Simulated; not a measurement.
# Gap series from Ru(0001) / 4.75 Å vacuum / Ru(0001)

The current across several gaps between the same faces, first Ru(0001) / 4.75 Å vacuum / Ru(0001).

Main program and level: unnamed code; plane-wave DFT, LDA, PAW files; density and current solved under bias between two reservoirs (Landauer), atoms on ideal sites.

### Step 1. The starting structure

The cell holds 24 atoms: 24 Ru. Its edges and angles: a = 2.706 Å, b = 2.706 Å, c = 65.851 Å, α = 90.0°, β = 90.0°, γ = 120.0°. It derives from Ru. Regions: left lead, 12 atoms (12 Ru); right lead, 12 atoms (12 Ru). Vacuum lies along c.

### Step 2. Gap of 4.75 Å

The density is solved on a 8×8 mesh with one point along the slab's normal, since vacuum closes the cell; the transmission takes a finer 18×18 mesh, because tunnelling weighs small parts of the zone. The current is taken at 300 K, and the energy step of 0.036 eV resolves that Fermi function; the density is filled with the wider smearing of 0.1 eV, which the coarser mesh needs. The outer part of each lead acts as a reservoir.

Input file input.yaml:

```yaml
crystal:
  lattice:
    - [2.7058, 0.0, 0.0]
    - [-1.3529, 2.3432915376, 0.0]
    - [0.0, 0.0, 65.8509]
  atoms:
    - { symbol: Ru, position: [0.3333333333, 0.6666666667, 0.1063007491] }
    - { symbol: Ru, position: [0.6666666667, 0.3333333333, 0.1388128332] }
    - { symbol: Ru, position: [0.3333333333, 0.6666666667, 0.1713249174] }
    - { symbol: Ru, position: [0.6666666667, 0.3333333333, 0.2038370015] }
    - { symbol: Ru, position: [0.3333333333, 0.6666666667, 0.2363490856] }
    - { symbol: Ru, position: [0.6666666667, 0.3333333333, 0.2688611697] }
    - { symbol: Ru, position: [0.3333333333, 0.6666666667, 0.3013732538] }
    - { symbol: Ru, position: [0.6666666667, 0.3333333333, 0.3338853379] }
    - { symbol: Ru, position: [0.3333333333, 0.6666666667, 0.3663974221] }
    - { symbol: Ru, position: [0.6666666667, 0.3333333333, 0.3989095062] }
    - { symbol: Ru, position: [0.3333333333, 0.6666666667, 0.4314215903] }
    - { symbol: Ru, position: [0.6666666667, 0.3333333333, 0.4639336744] }
    - { symbol: Ru, position: [0.6666666667, 0.3333333333, 0.5360663256] }
    - { symbol: Ru, position: [0.3333333333, 0.6666666667, 0.5685784097] }
    - { symbol: Ru, position: [0.6666666667, 0.3333333333, 0.6010904938] }
    - { symbol: Ru, position: [0.3333333333, 0.6666666667, 0.6336025779] }
    - { symbol: Ru, position: [0.6666666667, 0.3333333333, 0.6661146621] }
    - { symbol: Ru, position: [0.3333333333, 0.6666666667, 0.6986267462] }
    - { symbol: Ru, position: [0.6666666667, 0.3333333333, 0.7311388303] }
    - { symbol: Ru, position: [0.3333333333, 0.6666666667, 0.7636509144] }
    - { symbol: Ru, position: [0.6666666667, 0.3333333333, 0.7961629985] }
    - { symbol: Ru, position: [0.3333333333, 0.6666666667, 0.8286750826] }
    - { symbol: Ru, position: [0.6666666667, 0.3333333333, 0.8611871668] }
    - { symbol: Ru, position: [0.3333333333, 0.6666666667, 0.8936992509] }
kpoints:
  mp_grid: { grid: [8, 8, 1] }
hamiltonian:
  xc: lda
scf:
  occupations: { method: fermi_dirac, width: 0.1 }
  max_iter: 80
output:
  current_voltage:
    leads: [[5, 7], [17, 19]]
    bias: [0.6]
    kmesh: [18, 18]
    de: 0.036
    electrode_ends: [11, 12]
  write_potential: true
  write_density: true
  volumetric_format: npy
  elf: true
```

Command:

```console
dft run input.yaml --threads 4 --pin off --max-ram 15360MiB --backend cpu --events-out ev --progress --plain --runs-dir out
```

Numbers of over 12 decimals in the logs are rounded to 6 here.

The log of the run:

```text
Engine: dft, x86_64-unknown-linux-gnu
Pseudopotentials: kind: paw
Pseudopotential: Ru, paw, valence charge 16, recommended cutoff 420 eV (normal), Ru.paw
Functional definition: SPW92
  exchange = slater_x
  correlation = pw_c
Crystal: 24 atoms, lattice volume = 417.526 Å³
Basis set: ecut = 420 eV, 8255 PW (Γ)
Bands: 231, of which v1, the nominal top of the filled ones, is band 192 counted from 1 (191 counted from 0)
Symmetry: 12 space group operations
Space group: P-6m2 (ITA 187), of the structure as read, at distance tolerance 7.5e-5 Å
k-points: 10 of 64 (time reversal used)
Non-local potential: Ru, projectors of the file, l = 0: 3, l = 1: 2, l = 2: 2, l = 3: 1
PAW form: soft (Blöchl's): semilocal exchange-correlation on the pseudo side does not see the compensation charge
PAW frozen core: Ru, regenerated for the run's functional, and the local potential with it (the file was generated under x = pbe(κ = 0.804, μ = 0.219515), c = pbe(β = 0.066725))
PAW one-centre angular grid: Ru, 590 points (default); XC on 64 Gauss nodes
Initial density: superposition of atomic densities (neutral atoms: chi_scale 0, normalization atom), corrected by the library's trained network
Initial wavefunctions: pseudopotential atomic-orbital guess
Functional: x = slater, c = lda
SCF iter   1: F=—  HF=-138194.103893 eV  |F-HF|=—  |Δ(HF+E_count)|=         —  Δρ=1.67e-2  dr2=3.39e1  ethr=1.77e-3  ⟨swp⟩=7.1  Hψ=8717  notcnv=0  defer=9
preconditioner: auto → LDOS  [metal: Δε(μ)=0.019 eV  Ē_g=4.883 eV  σ=0.100 eV  W_gap=0.05  n_scr=86 (ndim 8)  ℏωp=25.2 eV  f_vac=0.192  D(μ)=22.23/eV (n_scr^D=262)  β→1.0]
SCF iter   2: F=—  HF=-138193.939235 eV  |F-HF|=—  |Δ(HF+E_count)|=   1.65e-1  Δρ=8.12e-3  dr2=7.03e-1  ethr=1.77e-3  ⟨swp⟩=2.0  Hψ=2908  notcnv=0  defer=22
SCF iter   3: F=—  HF=-138193.881718 eV  |F-HF|=—  |Δ(HF+E_count)|=   5.75e-2  Δρ=3.37e-3  dr2=9.28e-2  ethr=1.83e-4  ⟨swp⟩=2.3  Hψ=4116  notcnv=0  defer=22
SCF iter   4: F=—  HF=-138193.871641 eV  |F-HF|=—  |Δ(HF+E_count)|=   1.01e-2  Δρ=3.72e-4  dr2=4.30e-3  ethr=2.42e-5  ⟨swp⟩=2.2  Hψ=3162  notcnv=0  defer=22
SCF iter   5: F=—  HF=-138193.871420 eV  |F-HF|=—  |Δ(HF+E_count)|=   2.21e-4  Δρ=1.75e-4  dr2=3.08e-4  ethr=1.12e-6  ⟨swp⟩=2.7  Hψ=3618  notcnv=0  defer=22
SCF iter   6: F=—  HF=-138193.871388 eV  |F-HF|=—  |Δ(HF+E_count)|=   3.16e-5  Δρ=6.11e-5  dr2=8.57e-5  ethr=8.02e-8  ⟨swp⟩=2.6  Hψ=3959  notcnv=0  defer=22
SCF iter   7: F=—  HF=-138193.871883 eV  |F-HF|=—  |Δ(HF+E_count)|=   4.95e-4  Δρ=2.78e-5  dr2=7.81e-6  ethr=2.23e-8  ⟨swp⟩=2.3  Hψ=3267  notcnv=0  defer=18
SCF iter   8: F=—  HF=-138193.871883 eV  |F-HF|=—  |Δ(HF+E_count)|=   2.13e-7  Δρ=1.00e-5  dr2=1.21e-6  ethr=2.03e-9  ⟨swp⟩=2.9  Hψ=3857  notcnv=0  defer=18
SCF iter   9: F=—  HF=-138193.871883 eV  |F-HF|=—  |Δ(HF+E_count)|=   4.62e-7  Δρ=3.46e-6  dr2=2.05e-7  ethr=3.15e-10  ⟨swp⟩=2.5  Hψ=3596  notcnv=0  defer=18
SCF iter  10: F=-138193.871884 eV  HF=-138193.871884 eV  |F-HF|=1.94e-8  |Δ(HF+E_count)|=   1.03e-7  Δρ=1.23e-6  dr2=3.30e-8  ethr=2.60e-11  ⟨swp⟩=7.1  Hψ=6118  notcnv=0
SCF 1 converged in 10 iterations: F = -138193.871884 eV  dr2 = 3.30e-8
  greatest PAW one-centre occupation: 0.999 electrons in one spin orbital (limit 2), on the Ru atom at site 23 (counted from 0), in its partial waves of l = 0
bias +0 V, iteration  1: dr2 2.82e-1 eV, mean Fermi level 16.9361 eV
bias +0 V, iteration  2: dr2 9.22e-3 eV, mean Fermi level 16.9398 eV
bias +0 V, iteration  3: dr2 1.76e-3 eV, mean Fermi level 16.9390 eV
bias +0 V, iteration  4: dr2 1.88e-4 eV, mean Fermi level 16.9394 eV
bias +0 V, iteration  5: dr2 8.29e-6 eV, mean Fermi level 16.9395 eV
bias +0 V, iteration  6: dr2 8.38e-7 eV, mean Fermi level 16.9395 eV
bias +0 V, iteration  7: dr2 1.05e-7 eV, mean Fermi level 16.9395 eV
bias +0 V, iteration  8: dr2 6.80e-9 eV, mean Fermi level 16.9395 eV
bias +0.6 V, iteration  1: dr2 7.26e2 eV, mean Fermi level 16.9689 eV
bias +0.6 V, iteration  2: dr2 2.16e2 eV, mean Fermi level 16.9514 eV
bias +0.6 V, iteration  3: dr2 2.10e-1 eV, mean Fermi level 16.9442 eV
bias +0.6 V, iteration  4: dr2 2.71e-1 eV, mean Fermi level 16.9432 eV
bias +0.6 V, iteration  5: dr2 4.39e-2 eV, mean Fermi level 16.9440 eV
bias +0.6 V, iteration  6: dr2 4.26e-3 eV, mean Fermi level 16.9436 eV
bias +0.6 V, iteration  7: dr2 2.72e-4 eV, mean Fermi level 16.9434 eV
bias +0.6 V, iteration  8: dr2 1.09e-4 eV, mean Fermi level 16.9433 eV
bias +0.6 V, iteration  9: dr2 6.16e-6 eV, mean Fermi level 16.9433 eV
bias +0.6 V, iteration 10: dr2 6.18e-7 eV, mean Fermi level 16.9433 eV
bias +0.6 V, iteration 11: dr2 4.21e-8 eV, mean Fermi level 16.9433 eV
transmission: 167 of 1665 steps passed
transmission: 333 of 1665 steps passed
[...]
transmission: 1665 of 1665 steps passed
WARN: The output density's exchange-correlation potential varies sharply where the density is thin. Do not read a vacuum level from v_tot or v_xc, or from such a field of the output density. On a cell that repeats whose density bears no net charge and no dipole along the vacuum's axis use v_es (v_loc + v_h of the components); under efield.dipole_correction with no amplitude use v_es + v_field, which holds any externa [...]
SCF converged after 10 iterations
Free energy (F): -138193.871884 eV
Harris-Foulkes:  -138193.871884 eV  (|F-HF|=1.94e-8)
Internal energy: -138193.148557 eV  (E = F + TS)
E sigma→0 (E₀):  -138193.510220 eV
Entropy (-TS):   -0.723327 eV (-30.139 meV/atom)
Fermi energy:    16.929662 eV
--- Per-component energies (eV) ---
  E_band       = -3748.061081
  E_kinetic    = 12326.680404
  E_local      = -655269.904898  (includes V_loc(G=0)·N_el)
  E_nonlocal   = 8361.472945
  E_hartree    = 320973.304768
  E_xc         = -4539.188424
  E_vxc        = -5720.948871  (∫ρ·V_xc dr)
  E_paw        = -80190.369655  (= ΣΔE_a)
  E_vpaw       = -5391.970297  (= ΣTr[D̂ρ^β])
  E_aug_tail   = -0.005745  (compensation charges beyond the density's cutoff)
  E_ewald      = 260131.141608
  E_core_change = 13.720439  (= ΣΔE_core)
  E_smearing   = -0.723327  (= −TS)
  E_closure    = 0.000000  (closes the sum)
  Σ components = -138193.871884   (vs F -138193.871884, Δ=0.00e0)
--- Band table (eV; the first three rows and the last of 10) ---
  k-point 0: bands = [... 188 lower, 15.7345, 15.9283, 15.9283, 15.9283, 15.9283, 15.9412, 16.2656, 16.2656, ... 35 higher]
  k-point 1: bands = [... 188 lower, 15.5156, 15.5165, 15.5607, 15.5608, 15.7459, 15.8192, 15.8194, 15.9293, ... 35 higher]
  k-point 2: bands = [... 188 lower, 16.2118, 16.2118, 16.2466, 16.3090, 16.3234, 16.3805, 16.4485, 16.4487, ... 35 higher]
  k-point 9: bands = [... 188 lower, 17.5485, 17.5993, 17.6015, 17.6367, 17.8588, 17.8594, 17.8940, 17.8958, ... 35 higher]
--- Current–voltage curve ---
  leads      : [5, 7] from 7.00 to 30.55 and [17, 19] from 35.30 to 58.85 Å, reservoirs outside 21.99 and 43.86
  electrodes : end at 30.55 and 35.30 Å
  density    : 408 bands, filled at a thermal energy of 1.000e-1 eV; current at 300 K
  bias (V)   current (A)   every other point   every other energy   edges, levels   drop (V)   electrons moved   misfit (meV)   iterations
        +0      0.0000e0            0.0000e0             0.0000e0        0.0000e0     +0.000            0.00e0           61.5   8
      +0.6     6.1078e-6           6.2685e-6            6.0956e-6       8.9642e-9     +0.520           6.68e-3           69.7   11
  At 0 V the conductance is 1.3562e-5 S, 2.1389e14 S/m².
```

The job ended after 4.6 min (4 threads of Intel Xeon Platinum 8375C at 2.90GHz (Ice Lake), shared host; peak memory 4.5 GiB; 14 min of CPU time).

Numbers from this step:

| Quantity | Value |
| --- | --- |
| free energy | -138193.8719 eV |
| energy at zero smearing | -138193.5102 eV |
| Fermi energy | 16.93 eV |
| conductance at 0 V | 2.14e14 S/m² |
| conductance at 0 V per cell | 0.1750 G₀ |
| current at 0.6 V | 6.11e-6 A |
| voltage drop at 0.6 V | 0.5204 V |
| cell area | 6.340 Å² |
| I/V at the lowest positive bias, per cell | 0.1314 G₀ |

Cell area 6.340 Å². The current through one cell, I by bias:

```
bias (V)  current through one cell, I (μA)
   0.000                                 0
   0.600                              6.11
```

Curves for up to five of the biases; the window between the two Fermi levels is ±V/2. Table of transmission per spin, zone mean by energy, zero at the mean Fermi level; read off at these points:

```
energy (eV)    0 V   0.6 V
     -0.576      -   0.112
     -0.540      -  0.0830
     -0.504      -  0.0708
     -0.468      -  0.0982
     -0.432      -   0.110
     -0.396      -   0.130
     -0.360      -   0.152
     -0.324      -   0.173
     -0.288  0.144   0.168
     -0.252  0.155   0.159
     -0.216  0.167   0.149
     -0.180  0.144   0.148
     -0.144  0.147   0.149
     -0.108  0.210   0.137
     -0.072  0.196   0.114
     -0.036  0.173   0.108
      0.000  0.166   0.110
      0.036  0.180   0.112
      0.072  0.181   0.113
      0.108  0.164   0.125
      0.144  0.169   0.146
      0.180  0.118   0.129
      0.216  0.110   0.127
      0.252  0.116   0.136
      0.288  0.109   0.125
      0.324      -   0.117
      0.360      -  0.0967
      0.396      -  0.0747
      0.432      -  0.0753
      0.468      -  0.0633
      0.504      -  0.0632
      0.540      -  0.0846
      0.576      -  0.0828
```

Open channels of the leads at 0 V, zone mean against energy, zero at the Fermi level:

```
energy (eV)  channels left  channels right
     -0.288           1.34            1.34
     -0.252           1.34            1.34
     -0.216           1.38            1.38
     -0.180           1.41            1.41
     -0.144           1.49            1.49
     -0.108           1.45            1.45
     -0.072           1.45            1.45
     -0.036           1.43            1.43
      0.000           1.41            1.41
      0.036           1.41            1.41
      0.072           1.41            1.41
      0.108           1.41            1.41
      0.144           1.40            1.40
      0.180           1.28            1.28
      0.216           1.28            1.28
      0.252           1.30            1.30
      0.288           1.30            1.30
```

Table of Hartree potential energy less that at 0 V, planar mean, 0.6 V by z:

```
z (Å)  Hartree potential energy less that at 0 V, planar mean, 0.6 V (eV)
    0                                                             0.00472
    2                                                               0.120
    4                                                               0.233
    6                                                               0.305
    8                                                               0.304
   10                                                               0.303
   12                                                               0.299
   14                                                               0.293
   16                                                               0.288
   18                                                               0.278
   20                                                               0.273
   22                                                               0.259
   24                                                               0.246
   26                                                               0.240
   28                                                               0.238
   30                                                               0.261
   32                                                               0.147
   34                                                              -0.193
   36                                                              -0.253
   38                                                              -0.246
   40                                                              -0.257
   42                                                              -0.266
   44                                                              -0.271
   46                                                              -0.274
   48                                                              -0.276
   50                                                              -0.283
   52                                                              -0.287
   54                                                              -0.292
   56                                                              -0.295
   58                                                              -0.296
   60                                                              -0.296
   62                                                              -0.215
   64                                                              -0.101
```

Valence density in the ca plane at fractional y = 0.333, with atoms of Ru within 0.2 Å of it. It is the smooth field of the valence electrons, not physical close to the nuclei.

Ten even steps from '0' (0.00 × 1e0 e/Å³) to '9' (9.77 × 1e0 e/Å³), each cell a mean:
```
24210000000134200000000133200000000000000000
68620000000278510000000378510000000000000000
89830000000389720000000499610000000000000000
58520000000267510000000377410000000000000000
12100000000022100000000122100000000000000000
00000011100000000011000000000011000000000000
00000011100000000011100000000011000000000000
00000011000000000011000000000011000000000000
```
Columns run along c (16.0 Å, from fractional 0.73 to 0.97 of the cell), rows up along a (2.7 Å). Atoms in or near the plane, at fractional coordinates: Ru at (0.73, 0.67), Ru at (0.80, 0.67), Ru at (0.86, 0.67).

Electrostatic potential energy in the ca plane at fractional y = 0.333, with atoms of Ru within 0.2 Å of it. With pseudopotentials it is smooth inside the atoms' cores, unlike the true potential.

Ten even steps from '0' (-83 eV) to '9' (22 eV), each cell a mean:
```
53579998999744589988998744689988999999999999
10158999998510269999998400379999999999999999
00058999998400169999998300279999999999999999
20268999998510279999998410379999999999999999
65689988899865689988899755789988999999999999
88899876789988899876899988999877899999999999
99999876789999999866799999999866899999999999
88899877899988899877899988899877899999999999
```
Columns run along c (16.0 Å, from fractional 0.73 to 0.97 of the cell; values clipped at the 3rd and 97th percentile), rows up along a (2.7 Å). Atoms in or near the plane, at fractional coordinates: Ru at (0.73, 0.67), Ru at (0.80, 0.67), Ru at (0.86, 0.67).

ELF in the ca plane at fractional y = 0.333, with atoms of Ru within 0.2 Å of it. It is the smooth field of the valence electrons, not physical close to the nuclei.

Ten even steps from '0' (0.00) to '9' (0.65), each cell a mean:
```
89854433344589744433344689744334443211000000
98973444443898963444444888954444554321000000
95883444443885973444444975964444554321000000
99974443443799964443444899954434444321000000
68644444444478644444444578534344433211000000
44444356534444443356434444344466432210000000
44443367534444443367534444443467532210000000
44434355434344444355434344344455432210000000
```
Columns run along c (16.0 Å, from fractional 0.73 to 0.97 of the cell), rows up along a (2.7 Å). Atoms in or near the plane, at fractional coordinates: Ru at (0.73, 0.67), Ru at (0.80, 0.67), Ru at (0.86, 0.67).

I/V at 0.6 V is 0.1314 G0 per cell. The conductance at 0 V is 1.3 times that: the 0 V transmission averaged over ±0.3 eV is 0.16; the step from there to 0.13 is the change of the transmission under bias.

By hand: at 0.6 V the transmission averages 0.133 per spin between −V/2 and V/2, so I ≈ G0 T V = 7.748×10⁻⁵ S × 0.133 × 0.6 V = 6.2e-6 A, against 6.1e-6 A from the program's sum.

(Part 1 of 2 ends here.)

[Logs are printed without paths, hosts, clocks, repeated set-up lines and the standing remarks that a program may print on its own settings, such as how far it seeks lower states.]

[Hosts, paths, dates, database ids (printed as entryN), source tags and the programs' standing remarks are cut or masked in the printed files.]
